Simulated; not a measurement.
# CaTiO3 (model cell, started as cubic perovskite with Ti in the octahedra): the cell at rest

Task: relax CaTiO3 (model cell, started as cubic perovskite with Ti in the octahedra) tightly.

Main program and level: unnamed code; DFT PBEsol, scalar-relativistic, plane waves, PAW; PAW set soft_1.

## Step 1: Set-up

Symmetry: Pm-3m, No. 221, cubic system. The conventional cell has a = 3.850 Å, b = 3.850 Å, c = 3.850 Å, α = 90.00°, β = 90.00°, γ = 90.00°. Nearest to Ca lie 12 O at 2.72 Å. Ti has 6 O at 1.93 Å nearest. Nearest to O lie 2 Ti at 1.93 Å and 4 Ca at 2.72 Å. Farther neighbours and most contacts between anions are not listed.

## Step 2: Probe on a coarse mesh

First a cheap look: the gap decides the mesh and the occupations, the pressure tells how far the cell has to move.

File input.yaml:

```yaml
crystal:
  lattice:
    - [3.85, 0.0, 0.0]
    - [0.0, 3.85, 0.0]
    - [0.0, 0.0, 3.85]
  atoms:
    - { symbol: Ca, position: [0.0, 0.0, 0.0] }
    - { symbol: Ti, position: [0.5, 0.5, 0.5] }
    - { symbol: O, position: [0.5, 0.5, 0.0] }
    - { symbol: O, position: [0.5, 0.0, 0.5] }
    - { symbol: O, position: [0.0, 0.5, 0.5] }
kpoints:
  mp_grid: { grid: [6, 6, 6] }
hamiltonian:
  xc: pbesol
  pseudopotentials: { kind: paw, paw: { folder: soft_1 }, xc_functional: pbe }
scf:
  occupations: { method: gaussian, width: 0.1 }
output:
  forces: true
  stress: true
  eigenvalues: true
```

On the command line:

```console
$ dft run input.yaml --threads 8 --pin off --max-ram 16384MiB --backend cpu --events-out ev --progress --plain --runs-dir out
```

Numbers of over 12 decimals in the logs are rounded to 6 here.

What it wrote:

```text
Engine: dft, x86_64-unknown-linux-gnu
Pseudopotentials: kind: paw
Pseudopotential: Ca, paw, valence charge 10, recommended cutoff 420 eV (normal), soft_1/Ca.paw
Pseudopotential: Ti, paw, valence charge 12, recommended cutoff 420 eV (normal), soft_1/Ti.paw
Pseudopotential: O, paw, valence charge 6, recommended cutoff 420 eV (normal), soft_1/O.paw
Functional definition: PBEsol
[...]
k-point 0: bands = [... 16 lower, 8.0747, 8.8565, 8.8565, 8.8565, 11.1774, 11.1774, 11.1774, 13.8093, ... 1 higher]
  k-point 1: bands = [... 16 lower, 7.8394, 8.0146, 8.7226, 8.7226, 11.2256, 11.7991, 11.7991, 13.9065, ... 1 higher]
  k-point 2: bands = [... 16 lower, 7.0303, 7.4307, 8.6010, 8.6010, 11.3270, 12.8120, 12.8120, 13.9378, ... 1 higher]
  k-point 19: bands = [... 16 lower, 4.9013, 9.2958, 9.2958, 9.2958, 13.9601, 13.9601, 13.9601, 15.0588, ... 1 higher]
[key lines of the parts left out:]
SCF converged after 8 iterations
Free energy (F): -5958.409941 eV
Fermi energy:    10.236628 eV
P = ⅓ Tr σ = -1.2509 GPa (-12.509 kbar)
```

Run time: 0.92 s. Hardware: 8 threads of Intel Xeon at 2.70GHz, shared host; peak memory 0.4 GiB.

Numbers from this step:

* pressure: -1.251 GPa
* gap on the k-mesh: 1.882 eV
* volume per atom: 11.41 Å³
* direct gap on mesh: 2.321 eV

The coarse mesh shows a gap of 1.88 eV and a pressure of -1.3 GPa.

## Step 3: Relaxation

The cell and atoms are relaxed, since residual forces and stress would shift the frequencies.

input.yaml, the sections that differ from step 2:

```yaml
kpoints:
  mp_grid: { grid: [8, 8, 8] }
scf:
  occupations: { method: gaussian, width: 0.02 }
output:
  forces: true
  stress: true
  eigenvalues: true
  write_density: true
  write_potential: true
  elf: true
  volumetric_format: npy
relax:
  adjacent_minimum: "off"
  f_tol: 0.005
  max_steps: 80
  cell: { stress_tol: 0.05 }
# crystal, hamiltonian: as in step 2
```

What it wrote:

```text
[...]
Crystal: 5 atoms, lattice volume = 57.067 Å³
Basis set: ecut = 420 eV, 1141 PW (Γ), exchange–correlation on 54×54×54 points (8 copies of the dense FFT grid, shifted against one another)
Bands: 25, of which v1, the nominal top of the filled ones, is band 20 counted from 1 (19 counted from 0)
Symmetry: 48 space group operations
[...]
k-points: 35 of 512
[...]
SCF iter   1: F=—  HF=-5958.736954 eV  |F-HF|=—  |Δ(HF+E_count)|=         —  Δρ=5.74e-2  dr2=1.54e0  ethr=3.10e-3  ⟨swp⟩=7.4  Hψ=4278  notcnv=0
[...]
SCF iter   8: F=-5958.410511 eV  HF=-5958.410511 eV  |F-HF|=9.09e-13  |Δ(HF+E_count)|=   4.59e-8  Δρ=3.32e-6  dr2=4.53e-9  ethr=2.50e-10  ⟨swp⟩=13.5  Hψ=5766  notcnv=0
SCF 1 converged in 8 iterations: F = -5958.410511 eV  dr2 = 4.53e-9
[...]
relax step   1: F+E_penalty+E_count = -5958.41051066 eV  Δ(F+E_penalty+E_count) = +0.000e0 eV  max|allowed force component| = 6.037e-29 eV/Å  Δτ_max = 0.0000 Å  P = -1.254 GPa  Ω = 57.067 Å³  (8 SCF iters, dr2 threshold 1.00e-7 eV, accepted)
Crystal: 5 atoms, lattice volume = 56.756 Å³
[...]
iter 1 solved again at ethr=5.90e-7 eV; its pass at ethr=3.10e-3 eV (dr2=2.36e-4 eV) is discarded
[...]
SCF iter   6: F=-5958.412700 eV  HF=-5958.412700 eV  |F-HF|=6.09e-11  |Δ(HF+E_count)|=   2.19e-9  Δρ=4.67e-7  dr2=1.32e-10  ethr=5.65e-12  ⟨swp⟩=4.7  Hψ=4399  notcnv=0
SCF 2 converged in 6 iterations: F = -5958.412700 eV  dr2 = 1.32e-10
relax step   2: F+E_penalty+E_count = -5958.41269965 eV  Δ(F+E_penalty+E_count) = -2.189e-3 eV  max|allowed force component| = 9.771e-29 eV/Å  Δτ_max = 0.0000 Å  P = -0.208 GPa  Ω = 56.756 Å³  energy of the carried Pulay correction = +7.676e-4 eV  (6 SCF iters, dr2 threshold 5.00e-7 eV, accepted)
Crystal: 5 atoms, lattice volume = 56.695 Å³
[...]
SCF iter   6: F=-5958.412891 eV  HF=-5958.412891 eV  |F-HF|=3.64e-12  |Δ(HF+E_count)|=  9.82e-11  Δρ=9.42e-8  dr2=5.20e-12  ethr=1.00e-12  ⟨swp⟩=4.2  Hψ=3823  notcnv=0
SCF 3 converged in 6 iterations: F = -5958.412891 eV  dr2 = 5.20e-12
relax step   3: F+E_penalty+E_count = -5958.41289108 eV  Δ(F+E_penalty+E_count) = -1.914e-4 eV  max|allowed force component| = 8.625e-30 eV/Å  Δτ_max = 0.0000 Å  P = +0.002 GPa  Ω = 56.695 Å³  energy of the carried Pulay correction = +9.196e-4 eV  (6 SCF iters, dr2 threshold 1.08e-7 eV, accepted)
[...]
SCF iter   6: F=-5958.412134 eV  HF=-5958.412134 eV  |F-HF|=9.09e-13  |Δ(HF+E_count)|=    0.00e0  Δρ=6.18e-8  dr2=1.84e-12  ethr=1.00e-12  ⟨swp⟩=3.9  Hψ=3363  notcnv=0
SCF 4 converged in 6 iterations: F = -5958.412134 eV  dr2 = 1.84e-12
relax step   4: F+E_penalty+E_count = -5958.41213359 eV  Δ(F+E_penalty+E_count) = +7.575e-4 eV  max|allowed force component| = 5.351e-30 eV/Å  Δτ_max = 0.0000 Å  P = -0.026 GPa  Ω = 56.695 Å³  stress off target by 2.61e-2 GPa  SCF on the basis re-selected at this cell (its energy is not comparable with the rows above)  (6 SCF iters)
basis re-selected at this cell: Δ(F+E_penalty+E_count) = +7.575e-4 eV, ΔP = -0.028 GPa vs the last step (what re-selecting the basis moved, of the pressure what is left beyond the Pulay correction that the steps carried, after the strain that the cell walked since its last selection, with what the two solves' SCF thresholds leave and, on support functions, any second-order correction that the steps lacked; it is no m [...]
SCF converged after 6 iterations
Free energy (F): -5958.412134 eV
[...]
Internal energy: -5958.412134 eV  (E = F + TS)
E sigma→0 (E₀):  -5958.412134 eV
Fermi energy:    10.331620 eV
[...]
--- Stress (GPa, compression-positive) ---
       -0.026116      -0.000000      -0.000000
       -0.000000      -0.026116       0.000000
       -0.000000       0.000000      -0.026116
  P = ⅓ Tr σ = -0.0261 GPa (-0.261 kbar)
--- Band table (eV; the first three rows and the last of 35) ---
  k-point 0: bands = [... 16 lower, 8.1525, 8.9497, 8.9497, 8.9497, 11.2784, 11.2784, 11.2784, 13.9210, ... 1 higher]
  k-point 1: bands = [... 16 lower, 8.0101, 8.4201, 8.8575, 8.8575, 11.3069, 11.6632, 11.6632, 14.0141, ... 1 higher]
  k-point 2: bands = [... 16 lower, 7.4596, 7.6990, 8.7437, 8.7437, 11.3782, 12.4403, 12.4403, 14.0671, ... 1 higher]
  k-point 34: bands = [... 16 lower, 4.9652, 9.3849, 9.3849, 9.3849, 14.0925, 14.0925, 14.0925, 15.1691, ... 1 higher]
--- Relaxed structure (3 steps of the walk, 3 accepted, 1 SCFs on fresh bases) ---
  F+E_penalty+E_count = -5958.41213359 eV   max|allowed force component| = 5.351e-30 eV/Å   (the final SCF, on the basis selected at the relaxed cell)
  cell:  # Å, volume = 56.6946 Å³
    - [3.841616, 0, 0]
    - [0, 3.841616, 0.0]
    - [0, 0.0, 3.841616]
  atoms:
    - { symbol: Ca, position: [0, 0, 0] }
    - { symbol: Ti, position: [0.5, 0.5, 0.5] }
    - { symbol: O, position: [0.5, 0.5, 0] }
    - { symbol: O, position: [0.5, 0, 0.5] }
    - { symbol: O, position: [0, 0.5, 0.5] }
```

It took 4.8 s on 8 threads; peak memory 0.48 GiB.

Relaxation path:

| step | energy less that of the first step (eV) | largest force component (eV/Å) | pressure (GPa) | volume (Å³) |
| --- | --- | --- | --- | --- |
| 1 | 0.0000 | 0.0000 | -1.25 | 57.07 |
| 2 | -0.0022 | 0.0000 | -0.21 | 56.76 |
| 3 | -0.0024 | 0.0000 | 0.00 | 56.69 |
| 4* | -0.0016 | 0.0000 | -0.03 | 56.69 |

Relaxation steps marked * repeat the geometry before them on a plane-wave basis chosen anew for their cell, so energy and pressure can jump there.

The run keeps the 48 symmetry operations that it works with, so distortions that break them were not tested.

| conventional cell, symmetrised | before | after | change |
| --- | --- | --- | --- |
| a (Å) | 3.850 | 3.842 | -0.2 % |
| b (Å) | 3.850 | 3.842 | -0.2 % |
| c (Å) | 3.850 | 3.842 | -0.2 % |
| volume (Å³/atom) | 11.41 | 11.34 | -0.7 % |

The relaxed structure:

```xyz
5
Lattice="3.8416 0.0000 0.0000 0.0000 3.8416 0.0000 0.0000 0.0000 3.8416" Properties=species:S:1:pos:R:3 pbc="T T T"
Ca    0.0000    0.0000    0.0000
Ti    1.9208    1.9208    1.9208
O     1.9208    1.9208    0.0000
O     1.9208    0.0000    1.9208
O     0.0000    1.9208    1.9208
```

Numbers from this step:

| Item | Value |
| --- | --- |
| pressure | -0.02612 GPa |
| gap on the k-mesh | 1.894 eV |
| volume per atom | 11.34 Å³ |
| direct gap on mesh | 2.329 eV |

Valence density in the ac plane at fractional y = 0.500, with atoms of Ti and O within 0.2 Å of it. It is the smooth field of the valence electrons, not physical close to the nuclei.

Ten even steps from '0' (0 e/Å³) to '9' (11 e/Å³), each cell a mean:
```
00000245310000
00000122100000
00000000000000
00000000000000
11000123200001
43100367520013
64101489730025
53100378620024
21000134310012
00000001000000
00000000000000
00000011100000
00000134310000
00000256410000
```
Columns run along a (3.8 Å), rows up along c (3.8 Å). Atoms in or near the plane, at fractional coordinates: Ti at (0.50, 0.50), O at (0.50, 0.00), O at (0.00, 0.50).

Electrostatic potential energy in the ac plane at fractional y = 0.500, with atoms of Ti and O within 0.2 Å of it. With pseudopotentials it is smooth inside the atoms' cores, unlike the true potential.

Ten even steps from '0' (-33 eV) to '9' (14 eV), each cell a mean:
```
99998310159999
99999632489999
99999877789999
99998655578999
46886311247885
01574100025741
00473000015720
01574100015731
24786210136863
89998643468998
99999877789999
99999754589999
99999410169999
99998200049999
```
Columns run along a (3.8 Å; values clipped at the 3rd and 97th percentile), rows up along c (3.8 Å). Atoms in or near the plane, at fractional coordinates: Ti at (0.50, 0.50), O at (0.50, 0.00), O at (0.00, 0.50).

ELF in the ac plane at fractional y = 0.500, with atoms of Ti and O within 0.2 Å of it. It is the smooth field of the valence electrons, not physical close to the nuclei.

Values, 14 rows by 14 columns, each cell a mean:
```
0.03 0.04 0.13 0.43 0.73 0.80 0.67 0.55 0.71 0.80 0.66 0.33 0.08 0.03
0.09 0.07 0.09 0.26 0.59 0.79 0.80 0.79 0.81 0.74 0.50 0.19 0.07 0.08
0.40 0.30 0.15 0.12 0.27 0.45 0.53 0.55 0.52 0.40 0.21 0.11 0.19 0.33
0.71 0.64 0.40 0.15 0.09 0.15 0.24 0.29 0.22 0.12 0.09 0.21 0.50 0.66
0.80 0.79 0.67 0.28 0.13 0.38 0.59 0.65 0.56 0.27 0.12 0.40 0.74 0.80
0.62 0.74 0.77 0.37 0.29 0.67 0.74 0.72 0.75 0.56 0.22 0.52 0.81 0.71
0.34 0.63 0.77 0.40 0.37 0.74 0.68 0.59 0.72 0.65 0.29 0.55 0.79 0.55
0.54 0.71 0.77 0.38 0.32 0.70 0.73 0.68 0.74 0.59 0.24 0.53 0.80 0.67
0.78 0.80 0.72 0.32 0.18 0.50 0.70 0.74 0.67 0.38 0.15 0.45 0.79 0.80
0.75 0.71 0.49 0.19 0.08 0.18 0.32 0.37 0.29 0.13 0.09 0.27 0.59 0.73
0.50 0.40 0.20 0.11 0.19 0.32 0.38 0.40 0.37 0.28 0.15 0.12 0.26 0.43
0.17 0.12 0.09 0.20 0.49 0.72 0.77 0.77 0.77 0.67 0.40 0.15 0.09 0.13
0.03 0.04 0.12 0.40 0.71 0.80 0.71 0.63 0.74 0.79 0.64 0.30 0.07 0.04
0.02 0.03 0.17 0.50 0.75 0.78 0.54 0.34 0.62 0.80 0.71 0.40 0.09 0.03
```
Columns run along a (3.8 Å), rows up along c (3.8 Å). Atoms in or near the plane, at fractional coordinates: Ti at (0.50, 0.50), O at (0.50, 0.00), O at (0.00, 0.50).

In this step the volume went from 11.41 to 11.34 Å³/atom.

## Step 4: Relaxing to small forces for the phonons

Phonons need a cell at rest on their own settings, so the relaxation is repeated with tight tolerances on forces and stress on the k mesh and occupations of the first response run.

input.yaml, the sections that differ from step 3:

```yaml
crystal:
  lattice:
    - [3.8416161918, 0.0, 0.0]
    - [0.0, 3.8416161918, 0.0]
    - [0.0, 0.0, 3.8416161918]
  atoms:
    - { symbol: Ca, position: [0.0, 0.0, 0.0] }
    - { symbol: Ti, position: [0.5, 0.5, 0.5] }
    - { symbol: O, position: [0.5, 0.5, 0.0] }
    - { symbol: O, position: [0.5, 0.0, 0.5] }
    - { symbol: O, position: [0.0, 0.5, 0.5] }
scf:
  occupations: { method: fixed }
output:
  forces: true
  stress: true
  eigenvalues: true
relax:
  adjacent_minimum: "off"
  f_tol: 0.001
  max_steps: 60
  cell: { stress_tol: 0.01 }
# kpoints, hamiltonian: as in step 3
```

What it wrote:

```text
[...]
Crystal: 5 atoms, lattice volume = 56.695 Å³
Basis set: ecut = 420 eV, 1141 PW (Γ), exchange–correlation on 54×54×54 points (8 copies of the dense FFT grid, shifted against one another)
Bands: 25, of which v1, the nominal top of the filled ones, is band 20 counted from 1 (19 counted from 0)
Symmetry: 48 space group operations
[...]
k-points: 35 of 512
[...]
--- Relaxed structure (2 steps of the walk, 2 accepted, 1 SCFs on fresh bases) ---
[...]
cell:  # Å, volume = 56.6883 Å³
    - [3.841474, 0.0, 0.0]
    - [0.0, 3.841474, 0.0]
    - [0.0, 0.0, 3.841474]
  atoms:
    - { symbol: Ca, position: [0, 0, 0] }
    - { symbol: Ti, position: [0.5, 0.5, 0.5] }
    - { symbol: O, position: [0.5, 0.5, 0] }
    - { symbol: O, position: [0.5, 0.0, 0.5] }
    - { symbol: O, position: [0, 0.5, 0.5] }
[key lines of the parts left out:]
SCF converged after 10 iterations
Free energy (F): -5958.412150 eV
Fermi energy:    9.386390 eV
P = ⅓ Tr σ = -0.0050 GPa (-0.050 kbar)
```

Wall time 3.1 s (8 threads); peak memory 0.47 GiB.

Little changed from the start: no atom moved by 0.005 Å and no cell edge by 0.1 %.

Numbers from this step:

| Property | Result |
| --- | --- |
| pressure | -0.004951 GPa |

The forces vanish by symmetry and the pressure is -0.005 GPa, within the tolerances set. The cell now holds 11.34 Å³/atom.

## Step 5: Summary of results

| Item | Value |
| --- | --- |
| space group after relaxation (within 0.01 Å) | Pm-3m |
| lattice constant a | 3.841 Å |
| lattice constant b | 3.841 Å |
| lattice constant c | 3.841 Å |
| volume per atom | 11.3 Å³ |
| gap on the k-mesh | 1.89 eV |

The forces vanish by symmetry and the pressure is -0.005 GPa, within the tolerances set. The cell now holds 11.34 Å³/atom. The relaxation keeps the symmetry of its start, so it says nothing on stability against lower symmetry. The PAW files were made for PBE and serve the other functionals too. The starting cell was built on a prototype and not taken from a measurement, so the phase need not exist.

[Logs are printed without paths, hosts, clocks, repeated set-up lines and the standing remarks that a program may print on its own settings, such as how far it seeks lower states.]

[Hosts, paths, dates, database ids (printed as entryN), source tags and the programs' standing remarks are cut or masked in the printed files.]
